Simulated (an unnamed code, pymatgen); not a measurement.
## Simulating diffraction from Sc3VN

Wanted: positions, intensities and indices of the lines of Sc3VN. The structure is made up (other elements in a known structure type) and was relaxed with DFT (PBEsol) in that symmetry; it need not be stable.

Library: pymatgen 2026.9.24; kinematic powder X-ray diffraction, neutral independent atoms without anomalous dispersion, Lorentz-polarisation factor of an unpolarised beam without monochromator. For the neutron runs: kinematic powder neutron diffraction, constant wavelength, bound coherent scattering lengths of natural elements, Lorentz factor 1/(sin² θ cos θ), nuclear scattering alone.

## Run 1: Cu Kβ1 X-rays, λ = 1.39222 Å

Contents of run.py:

```python
from pymatgen.analysis.diffraction.xrd import XRDCalculator
from pymatgen.core import Lattice, Structure

s = Structure.from_spacegroup(
    "Pm-3m", Lattice.cubic(4.39416),
    ["V", "Sc", "N"],
    [[0, 0, 0],
     [0.5, 0.5, 0],
     [0.5, 0.5, 0.5]], tol=1e-3)
print(s.composition.formula, "|", len(s), "sites | density %.3f g/cm^3" % s.density)
calc = XRDCalculator(wavelength="CuKb1")
pat = calc.get_pattern(s, two_theta_range=(0, 90))
rows = sorted(zip(pat.y, pat.x, pat.d_hkls, pat.hkls), key=lambda r: -r[0])[:25]
print("the strongest lines\n     I   2theta       d  hkl")
for i, tt, d, hkls in rows:
    print("%6.1f %8.3f %7.4f  " % (i, tt, d) + " ".join("(" + " ".join(map(str, h["hkl"])) + ")x%d" % h["multiplicity"] for h in hkls))
```

```console
$ python run.py
```

```text
Sc3 V1 N1 | 5 sites | density 3.911 g/cm^3
the strongest lines
     I   2theta       d  hkl
 100.0   31.851  2.5370  (1 1 1)x8
  64.2   36.943  2.1971  (2 0 0)x6
  38.5   53.240  1.5536  (2 2 0)x12
  33.5   63.392  1.3249  (3 1 1)x24
  12.4   87.343  1.0081  (3 3 1)x24
  11.8   66.566  1.2685  (2 2 2)x8
   5.1   78.643  1.0985  (4 0 0)x6
   3.6   25.892  3.1071  (1 1 0)x12
   1.1   18.230  4.3942  (1 0 0)x6
   1.0   45.665  1.7939  (2 1 1)x24
   0.4   60.127  1.3896  (3 1 0)x24
   0.3   72.704  1.1744  (3 2 1)x48
   0.2   41.493  1.9651  (2 1 0)x24
   0.2   84.460  1.0357  (3 3 0)x12 (4 1 1)x24
   0.1   56.751  1.4647  (3 0 0)x6 (2 2 1)x24
   0.0   81.562  1.0657  (4 1 0)x24 (3 2 2)x24
   0.0   69.665  1.2187  (3 2 0)x24
```

It took 1.8 s on 4 threads of Arm Neoverse V1, with other jobs on the host, peak memory 0.16 GiB.

17 lines are printed; the strongest is 111 at 31.85° (d = 2.537 Å).

## Run 2: neutrons of λ = 1.225 Å

Contents of POSCAR:

```
sample
1.0
    4.3941616200     0.0000000000     0.0000000000
    0.0000000000     4.3941616200     0.0000000000
    0.0000000000     0.0000000000     4.3941616200
V Sc N
1 3 1
Direct
0.00000000 0.00000000 0.00000000
0.50000000 0.50000000 0.00000000
0.50000000 0.00000000 0.50000000
0.00000000 0.50000000 0.50000000
0.50000000 0.50000000 0.50000000
```

run.py:

```python
from pymatgen.analysis.diffraction.neutron import NDCalculator
from pymatgen.core import Structure

s = Structure.from_file("POSCAR")
print(s.composition.formula, "|", len(s), "sites | density %.3f g/cm^3" % s.density)
calc = NDCalculator(wavelength=1.225)
pat = calc.get_pattern(s, two_theta_range=(10, 105))
rows = sorted(zip(pat.y, pat.x, pat.d_hkls, pat.hkls), key=lambda r: -r[0])[:25]
print("the strongest lines\n     I   2theta       d  hkl")
for i, tt, d, hkls in rows:
    print("%6.1f %8.3f %7.4f  " % (i, tt, d) + " ".join("(" + " ".join(map(str, h["hkl"])) + ")x%d" % h["multiplicity"] for h in hkls))
```

```console
$ python run.py
```

```text
Sc3 V1 N1 | 5 sites | density 3.911 g/cm^3
the strongest lines
     I   2theta       d  hkl
 100.0   46.439  1.5536  (2 2 0)x12
  95.7   32.375  2.1971  (2 0 0)x6
  94.0   77.125  0.9826  (4 2 0)x24
  85.7   16.025  4.3942  (1 0 0)x6
  83.9   86.136  0.8970  (4 2 2)x24
  71.5   36.322  1.9651  (2 1 0)x24
  58.9   27.942  2.5370  (1 1 1)x8
  53.2   97.291  0.8160  (5 2 0)x24 (4 3 2)x48
  52.8   55.072  1.3249  (3 1 1)x24
  51.9   49.438  1.4647  (3 0 0)x6 (2 2 1)x24
  48.8   70.160  1.0657  (4 1 0)x24 (3 2 2)x24
  46.6   57.745  1.2685  (2 2 2)x8
  42.0   79.399  0.9589  (4 2 1)x48
  37.4  104.092  0.7768  (4 4 0)x12
  36.9   92.819  0.8457  (5 1 1)x24 (3 3 3)x8
  34.1   74.830  1.0081  (3 3 1)x24
  30.2   60.341  1.2187  (3 2 0)x24
  27.7   67.774  1.0985  (4 0 0)x6
  23.7   88.365  0.8788  (5 0 0)x6 (4 3 0)x24
   2.0   22.738  3.1071  (1 1 0)x12
   1.4   39.928  1.7939  (2 1 1)x24
   1.3   62.872  1.1744  (3 2 1)x48
   1.3   90.592  0.8618  (5 1 0)x24 (4 3 1)x48
   0.9   52.308  1.3896  (3 1 0)x24
   0.8   72.510  1.0357  (4 1 1)x24 (3 3 0)x12
```

It took 1.9 s on 4 threads of Arm Neoverse V1, on a shared host, peak memory 0.16 GiB.

25 lines are printed; the strongest is 220 at 46.44° (d = 1.554 Å).

## Run 3: Cu Kα (mean) X-rays, λ = 1.54184 Å

Contents of sample.cif:

```cif
data_sample
_cell_length_a 4.39416
_cell_length_b 4.39416
_cell_length_c 4.39416
_cell_angle_alpha 90.0000
_cell_angle_beta 90.0000
_cell_angle_gamma 90.0000
_space_group_name_H-M_alt 'Pm-3m'
_space_group_IT_number 221
loop_
_space_group_symop_operation_xyz
  'x,y,z'
  '-x,-y,-z'
  '-y,x,z'
  'y,-x,-z'
  '-x,-y,z'
  'x,y,-z'
  'y,-x,z'
  '-y,x,-z'
  'x,-y,-z'
  '-x,y,z'
  '-y,-x,-z'
  'y,x,z'
  '-x,y,-z'
  'x,-y,z'
  'y,x,-z'
  '-y,-x,z'
  'z,x,y'
  '-z,-x,-y'
  'z,-y,x'
  '-z,y,-x'
  'z,-x,-y'
  '-z,x,y'
  'z,y,-x'
  '-z,-y,x'
  '-z,x,-y'
  'z,-x,y'
  '-z,-y,-x'
  'z,y,x'
  '-z,-x,y'
  'z,x,-y'
  '-z,y,x'
  'z,-y,-x'
  'y,z,x'
  '-y,-z,-x'
  'x,z,-y'
  '-x,-z,y'
  '-y,z,-x'
  'y,-z,x'
  '-x,z,y'
  'x,-z,-y'
  '-y,-z,x'
  'y,z,-x'
  '-x,-z,-y'
  'x,z,y'
  'y,-z,-x'
  '-y,z,x'
  'x,-z,y'
  '-x,z,-y'
loop_
_atom_site_label
_atom_site_type_symbol
_atom_site_fract_x
_atom_site_fract_y
_atom_site_fract_z
_atom_site_occupancy
  V1 V 0.000000 0.000000 0.000000 1
  Sc1 Sc 0.500000 0.500000 0.000000 1
  N1 N 0.500000 0.500000 0.500000 1
```

File run.py:

```python
from pymatgen.analysis.diffraction.xrd import XRDCalculator
from pymatgen.core import Structure

s = Structure.from_file("sample.cif")
print(s.composition.formula, "|", len(s), "sites | density %.3f g/cm^3" % s.density)
calc = XRDCalculator(wavelength="CuKa", debye_waller_factors={"V": 1.57, "Sc": 1.18, "N": 1.42})
pat = calc.get_pattern(s, two_theta_range=(0, 105))
print("2theta      d       I   hkl x multiplicity")
for tt, d, i, hkls in zip(pat.x, pat.d_hkls, pat.y, pat.hkls):
    if i >= 1:
        print("%7.3f %7.4f %7.2f  " % (tt, d, i) + " ".join("(" + " ".join(map(str, h["hkl"])) + ")x%d" % h["multiplicity"] for h in hkls))
```

```console
$ python run.py
```

```text
Sc3 V1 N1 | 5 sites | density 3.911 g/cm^3
2theta      d       I   hkl x multiplicity
 20.209  4.3942    1.22  (1 0 0)x6
 28.732  3.1071    3.51  (1 1 0)x12
 35.381  2.5370  100.00  (1 1 1)x8
 41.083  2.1971   61.53  (2 0 0)x6
 59.501  1.5536   31.75  (2 2 0)x12
 71.165  1.3249   25.33  (3 1 1)x24
 74.854  1.2685    8.70  (2 2 2)x8
 89.138  1.0985    3.56  (4 0 0)x6
 99.767  1.0081    8.63  (3 3 1)x24
103.367  0.9826    9.98  (4 2 0)x24
```

It took 1.6 s on 4 threads of Arm Neoverse V1, with other jobs on the host, peak memory 0.18 GiB.

10 lines are printed; the strongest is 111 at 35.38° (d = 2.537 Å).

**Reading.** The cell of run 1 is cubic, Pm-3m. In the true structure no condition holds for general hkl: the lattice is primitive. The space group sets no further condition on zones or rows. Absences alone leave P23, Pm-3, P432, P-43m and Pm-3m; intensities must choose among them.

[Logs are printed without paths, hosts, clocks, repeated set-up lines and the standing remarks that a program may print on its own settings, such as how far it seeks lower states.]

[A formula made up here can match a known compound.]
